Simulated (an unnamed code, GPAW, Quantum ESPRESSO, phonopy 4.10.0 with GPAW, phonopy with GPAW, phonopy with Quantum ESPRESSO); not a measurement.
# BeAgH3 (Pm-3m): modes at Γ in several programs, part 2 of 2

Wanted: relaxed cell and Γ modes of BeAgH3 (Pm-3m), from more than one program.

Quantum ESPRESSO 7.5; DFT PBEsol, plane waves, GBRV ultrasoft pseudopotentials (first level; the others are named where they enter).

So far. Step 2 (A probe with smearing): No gap opens on this mesh, so smearing is kept; the start stands at -12 GPa. Step 5 (Force constants by phonopy, Quantum ESPRESSO PBEsol …): The lowest optical mode at Γ is imaginary, 434i cm⁻¹.

The structure was built from a prototype and need not be the compound's stable phase.

## 7. Forces on displaced atoms, GPAW LDA (own cell)

Level of this step: DFT LDA, scalar-relativistic, plane waves, GPAW PAW setups (GPAW).

Contents of forces.py:

```python
import os
import numpy as np
from ase.io import read, write
from gpaw import GPAW, PW, FermiDirac
from glob import glob
from ase.parallel import parprint, world

def calculator(label):
    return GPAW(mode=PW(650), xc='LDA', kpts={'size': (10, 10, 10), 'gamma': True}, occupations=FermiDirac(0.1),
                convergence={'forces': 1e-4, 'density': 1e-7}, maxiter=200, txt=label + '.txt')

forces = []
for name in sorted(glob('POSCAR-*')):
    atoms = read(name, format='vasp')
    atoms.calc = calculator(name.replace('POSCAR', 'disp'))
    forces.append(atoms.get_forces())
    parprint(name, 'energy', round(atoms.get_potential_energy(), 6), 'eV  largest force', round(float(abs(forces[-1]).max()), 5), 'eV/A', flush=True)
if world.rank == 0:
    np.save('forces.npy', np.array(forces))
```

Contents of POSCAR:

```
Ag Be H 
 1.0000000000000000
     3.3179738000000012    0.0000000000000000    0.0000000000000000
     0.0000000000000000    3.3179738000000012    0.0000000000000000
     0.0000000000000000    0.0000000000000000    3.3179738000000012
 Ag  Be  H  
   1   1   3
Direct
  0.0000000000000000  0.0000000000000000  0.0000000000000000
  0.5000000000000000  0.5000000000000000  0.5000000000000000
  0.5000000000000000  0.5000000000000000  0.0000000000000000
  0.5000000000000000  0.0000000000000000  0.5000000000000000
  0.0000000000000000  0.5000000000000000  0.5000000000000000
```

Contents of displace.py:

```python
import phonopy
from phonopy.interface.calculator import read_crystal_structure, write_supercells_with_displacements

cell, info = read_crystal_structure('POSCAR', interface_mode='vasp')
ph = phonopy.Phonopy(cell, supercell_matrix=[1, 1, 1], primitive_matrix='P')
ph.generate_displacements(distance=0.02)
write_supercells_with_displacements('vasp', ph.supercell, ph.supercells_with_displacements)
ph.save('phonopy_disp.yaml')
print(len(ph.supercells_with_displacements), 'displaced supercells of', len(ph.supercell), 'atoms')
```

The run is started by

```sh
> python displace.py
> mpirun -n 4 gpaw python forces.py
```

What it wrote:

```text
POSCAR-001 energy -16.19085 eV  largest force 0.03914 eV/A
POSCAR-002 energy -16.190515 eV  largest force 0.00371 eV/A
POSCAR-003 energy -16.19023 eV  largest force 0.02768 eV/A
```

Worked out from the results:

| Property | Result |
| --- | --- |
| net force left over, by displaced cell | 0, 0, 0 eV/Å |

The largest force components lie between 0.0037 and 0.039 eV/Å; forces this small want a tight SCF. The forces are taken at 650 eV, well under the cutoff of the relaxation, so they carry a larger basis error.

## 8. Force constants by phonopy, GPAW LDA (own cell)

Contents of phonons.py:

```python
import numpy as np
import phonopy

ph = phonopy.load('phonopy_disp.yaml', produce_fc=False, is_nac=False)
f = np.load('forces.npy')
ph.forces = f - f.mean(axis=1, keepdims=True)
ph.produce_force_constants()
ph.symmetrize_force_constants()
ph.run_qpoints([[0, 0, 0]])
print('THz', np.round(ph.qpoints.frequencies[0], 3))
ph.set_irreps([0, 0, 0], degeneracy_tolerance=0.05)
ph.show_irreps()
```

The run is started by

```sh
> python phonons.py
```

What it wrote:

```text
THz [-13.78  -13.78  -13.78   -0.      0.      0.      2.202   2.202   2.202
  19.882  19.882  19.882  31.717  31.717  31.717]

-------------------------------
  Irreducible representations
-------------------------------
q-point: [0. 0. 0.]
Point group: m-3m
Point group at q-point: m-3m

Original rotation matrices:

     1         2         3         4         5         6
 --------  --------  --------  --------  --------  --------
  1  0  0  -1  0  0   0 -1  0   0  1  0  -1  0  0   1  0  0
  0  1  0   0 -1  0   1  0  0  -1  0  0   0 -1  0   0  1  0
  0  0  1   0  0 -1   0  0  1   0  0 -1   0  0  1   0  0 -1

     7         8         9        10        11        12
 --------  --------  --------  --------  --------  --------
  0  1  0   0 -1  0   1  0  0  -1  0  0   0 -1  0   0  1  0
 -1  0  0   1  0  0   0 -1  0   0  1  0  -1  0  0   1  0  0
  0  0  1   0  0 -1   0  0 -1   0  0  1   0  0 -1   0  0  1

    13        14        15        16        17        18
 --------  --------  --------  --------  --------  --------
 -1  0  0   1  0  0   0  1  0   0 -1  0   0  0  1   0  0 -1
  0  1  0   0 -1  0   1  0  0  -1  0  0   1  0  0  -1  0  0
  0  0 -1   0  0  1   0  0 -1   0  0  1   0  1  0   0 -1  0

    19        20        21        22        23        24
 --------  --------  --------  --------  --------  --------
  0  0  1   0  0 -1   0  0  1   0  0 -1   0  0  1   0  0 -1
  0 -1  0   0  1  0  -1  0  0   1  0  0   0  1  0   0 -1  0
  1  0  0  -1  0  0   0 -1  0   0  1  0  -1  0  0   1  0  0

    25        26        27        28        29        30
 --------  --------  --------  --------  --------  --------
  0  0 -1   0  0  1   0  0 -1   0  0  1   0  0 -1   0  0  1
  1  0  0  -1  0  0   0 -1  0   0  1  0  -1  0  0   1  0  0
  0 -1  0   0  1  0  -1  0  0   1  0  0   0  1  0   0 -1  0

    31        32        33        34        35        36
 --------  --------  --------  --------  --------  --------
  0  0 -1   0  0  1   0  1  0   0 -1  0   1  0  0  -1  0  0
[...]
37        38        39        40        41        42
 --------  --------  --------  --------  --------  --------
[...]
43        44        45        46        47        48
 --------  --------  --------  --------  --------  --------
[...]
Transformation matrix:

 1.000  0.000  0.000
 0.000  1.000  0.000
 0.000  0.000  1.000

Rotation matrices after transformation matrix:

     E         i        C4        S4       C4^2       sgh
 --------  --------  --------  --------  --------  --------
[...]
C4        S4       C4^2       sgh       C2        sgd
 --------  --------  --------  --------  --------  --------
[...]
C4^2       sgh       C2        sgd       C3        S6
 --------  --------  --------  --------  --------  --------
[...]
C2        sgd       C3        S6        C4        S4
 --------  --------  --------  --------  --------  --------
[...]
C3        S6        C2        sgd       C3        S6
 --------  --------  --------  --------  --------  --------
[...]
C4        S4        C3        S6        C4        S4
 --------  --------  --------  --------  --------  --------
[...]
0  1  0   0 -1  0   0  0  1   0  0 -1   0  0  1   0  0 -1
  1  0  0  -1  0  0   1  0  0  -1  0  0   0 -1  0   0  1  0

    C3        S6        C2        sgd       C3        S6
 --------  --------  --------  --------  --------  --------
  0 -1  0   0  1  0  -1  0  0   1  0  0   0 -1  0   0  1  0
  0  0  1   0  0 -1   0  0  1   0  0 -1   0  0 -1   0  0  1
 -1  0  0   1  0  0   0  1  0   0 -1  0   1  0  0  -1  0  0

    C2        sgd       C3        S6        C4        S4
 --------  --------  --------  --------  --------  --------
 -1  0  0   1  0  0   0  1  0   0 -1  0   1  0  0  -1  0  0
  0  0 -1   0  0  1   0  0 -1   0  0  1   0  0 -1   0  0  1
  0 -1  0   0  1  0  -1  0  0   1  0  0   0  1  0   0 -1  0

Character table:

  1 ( -13.780): T1u
    ( 3,   0.0) ( 3, 180.0) ( 1,   0.0) ( 1, 180.0) ( 1, 180.0) ( 1,   0.0)
    ( 1,   0.0) ( 1, 180.0) ( 1, 180.0) ( 1,   0.0) ( 1, 180.0) ( 1,   0.0)
    ( 1, 180.0) ( 1,   0.0) ( 1, 180.0) ( 1,   0.0) ( 0,   0.0) ( 0,   0.0)
    ( 1, 180.0) ( 1,   0.0) ( 0,   0.0) ( 0,   0.0) ( 1,   0.0) ( 1, 180.0)
    ( 0,   0.0) ( 0,   0.0) ( 1, 180.0) ( 1,   0.0) ( 0,   0.0) ( 0,   0.0)
    ( 1,   0.0) ( 1, 180.0) ( 0,   0.0) ( 0,   0.0) ( 1,   0.0) ( 1, 180.0)
    ( 0,   0.0) ( 0,   0.0) ( 1, 180.0) ( 1,   0.0) ( 0,   0.0) ( 0,   0.0)
    ( 1, 180.0) ( 1,   0.0) ( 0,   0.0) ( 0,   0.0) ( 1,   0.0) ( 1, 180.0)

  4 (  -0.000): T1u
    ( 3,   0.0) ( 3, 180.0) ( 1,   0.0) ( 1, 180.0) ( 1, 180.0) ( 1,   0.0)
    ( 1,   0.0) ( 1, 180.0) ( 1, 180.0) ( 1,   0.0) ( 1, 180.0) ( 1,   0.0)
    ( 1, 180.0) ( 1,   0.0) ( 1, 180.0) ( 1,   0.0) ( 0,   0.0) ( 0,   0.0)
    ( 1, 180.0) ( 1,   0.0) ( 0,   0.0) ( 0,   0.0) ( 1,   0.0) ( 1, 180.0)
    ( 0,   0.0) ( 0,   0.0) ( 1, 180.0) ( 1,   0.0) ( 0,   0.0) ( 0,   0.0)
    ( 1,   0.0) ( 1, 180.0) ( 0,   0.0) ( 0,   0.0) ( 1,   0.0) ( 1, 180.0)
    ( 0,   0.0) ( 0,   0.0) ( 1, 180.0) ( 1,   0.0) ( 0,   0.0) ( 0,   0.0)
    ( 1, 180.0) ( 1,   0.0) ( 0,   0.0) ( 0,   0.0) ( 1,   0.0) ( 1, 180.0)

  7 (   2.202): T1u
[...]
10 (  19.882): T2u
[...]
13 (  31.717): T1u
    ( 3,   0.0) ( 3, 180.0) ( 1,   0.0) ( 1, 180.0) ( 1, 180.0) ( 1,   0.0)
    ( 1,   0.0) ( 1, 180.0) ( 1, 180.0) ( 1,   0.0) ( 1, 180.0) ( 1,   0.0)
    ( 1, 180.0) ( 1,   0.0) ( 1, 180.0) ( 1,   0.0) ( 0,   0.0) ( 0,   0.0)
    ( 1, 180.0) ( 1,   0.0) ( 0,   0.0) ( 0,   0.0) ( 1,   0.0) ( 1, 180.0)
    ( 0,   0.0) ( 0,   0.0) ( 1, 180.0) ( 1,   0.0) ( 0,   0.0) ( 0,   0.0)
    ( 1,   0.0) ( 1, 180.0) ( 0,   0.0) ( 0,   0.0) ( 1,   0.0) ( 1, 180.0)
    ( 0,   0.0) ( 0,   0.0) ( 1, 180.0) ( 1,   0.0) ( 0,   0.0) ( 0,   0.0)
    ( 1, 180.0) ( 1,   0.0) ( 0,   0.0) ( 0,   0.0) ( 1,   0.0) ( 1, 180.0)
```

Numbers from this step:

```yaml
highest_optical_zone_centre_mode_no_lo_to_term: 1058 cm⁻¹
lowest_optical_zone_centre_mode: -459.6 cm⁻¹
```

No LO-TO term; unit eigenvectors of the mass-weighted matrix. Modes at Γ, with each element's share of the kinetic energy (negative means imaginary):

```
mode  frequency (cm⁻¹)  symmetry  Ag %  Be %  H %
   1            -459.6       T1u     3     0   97
   2            -459.6       T1u     3     0   97
   3            -459.6       T1u     3     0   97
   4               0.0       T1u    90     8    3
   5               0.0       T1u    90     8    3
   6               0.0       T1u    90     8    3
   7              73.5       T1u     7    92    0
   8              73.5       T1u     7    92    0
   9              73.5       T1u     7    92    0
  10             663.2       T2u     0     0  100
  11             663.2       T2u     0     0  100
  12             663.2       T2u     0     0  100
  13            1058.0       T1u     0     0  100
  14            1058.0       T1u     0     0  100
  15            1058.0       T1u     0     0  100
```

The highest optical mode goes from 1064 cm⁻¹ in the first level to 1058 cm⁻¹, in a cell 1.9 % smaller.

## 9. The two compared: Quantum ESPRESSO PBEsol GBRV ultrasoft 45 (own cell) and GPAW LDA 650 (own cell)

Both runs label their modes, so like is set beside like.

Worked out from the results:

```yaml
root_mean_square_difference: 20.88 cm⁻¹
largest_difference: 25.31 cm⁻¹
```

Optical modes, paired by symmetry label. Frequencies side by side, by row:

```
q (reciprocal lattice)  mode  Quantum ESPRESSO PBEsol GBRV ultrasoft 45 (own cell) (cm⁻¹)  GPAW LDA 650 (own cell) (cm⁻¹)
                 0 0 0     1                                                       -434.3                          -459.6
                 0 0 0     2                                                       -434.3                          -459.6
                 0 0 0     3                                                       -434.3                          -459.6
                 0 0 0     7                                                         97.2                           73.45
                 0 0 0     8                                                         97.2                           73.45
                 0 0 0     9                                                         97.2                           73.45
                 0 0 0    10                                                        685.5                           663.2
                 0 0 0    11                                                        685.5                           663.2
                 0 0 0    12                                                        685.5                           663.2
                 0 0 0    13                                                         1064                            1058
                 0 0 0    14                                                         1064                            1058
                 0 0 0    15                                                         1064                            1058
```

The largest difference on the solved modes is 25.3 cm⁻¹, 2.4 % of the first level's highest frequency, on a mode that goes from 434i to 460i cm⁻¹.

## 10. All levels side by side

Results are set side by side.

Optical modes at the zone centre, no LO-TO term. Levels:

```
                                               level  volume (Å³/atom)  highest (cm⁻¹)  median (cm⁻¹)  lowest optical (cm⁻¹)  imaginary modes
Quantum ESPRESSO PBEsol GBRV ultrasoft 45 (own cell)             7.446            1064          391.3                 -434.3                3
                             GPAW LDA 650 (own cell)             7.305            1058          368.3                 -459.6                3
```

The highest mode spans 1058.0 to 1064.5 cm⁻¹ over the rows.

## 11. Summary of results

```json
{"space group after relaxation": "Pm-3m", "highest and lowest optical mode, Quantum ESPRESSO PBEsol GBRV ultrasoft 45 (own cell)": "1064 and -434 cm⁻¹", "highest and lowest optical mode, GPAW LDA 650 (own cell)": "1058 and -460 cm⁻¹", "highest optical zone-centre mode (no LO-TO term) (first level)": "1064 cm⁻¹"}
```

With Quantum ESPRESSO PBEsol the optical modes of BeAgH3 at the zone centre run from 434i to 1064 cm⁻¹, so the structure is a saddle point at this level. Each in its own relaxed cell, GPAW LDA 650 misses Quantum ESPRESSO PBEsol GBRV ultrasoft 45 by 2.0 % of its highest frequency (root mean square). Imaginary modes count as negative numbers here; near zero a small change of the force constants moves a frequency far, so these shares overstate differences in soft modes and another measure could rank the levels otherwise. Every level has imaginary modes at the zone centre, so this structure is a saddle point. These are harmonic frequencies at zero temperature: anharmonic shifts and linewidths and thermal expansion are left out. In a metal the frequencies hang on the k mesh and the smearing, most of all near Kohn anomalies. The unnamed code's run uses PAW files made for PBE under another functional. The structure is a hypothetical one, built on a prototype. The electrons are smeared by 0.1 eV in the forces, which acts like an electron temperature; in a metal or semimetal, modes can move by several per cent with it and with the k mesh.

[Host names and launcher messages were left out of these logs when they were recorded.]

[Logs are printed without paths, hosts, clocks, repeated set-up lines and the standing remarks that a program may print on its own settings, such as how far it seeks lower states.]

[Hosts, paths, dates, database ids (printed as entryN), source tags and the programs' standing remarks are cut or masked in the printed files.]
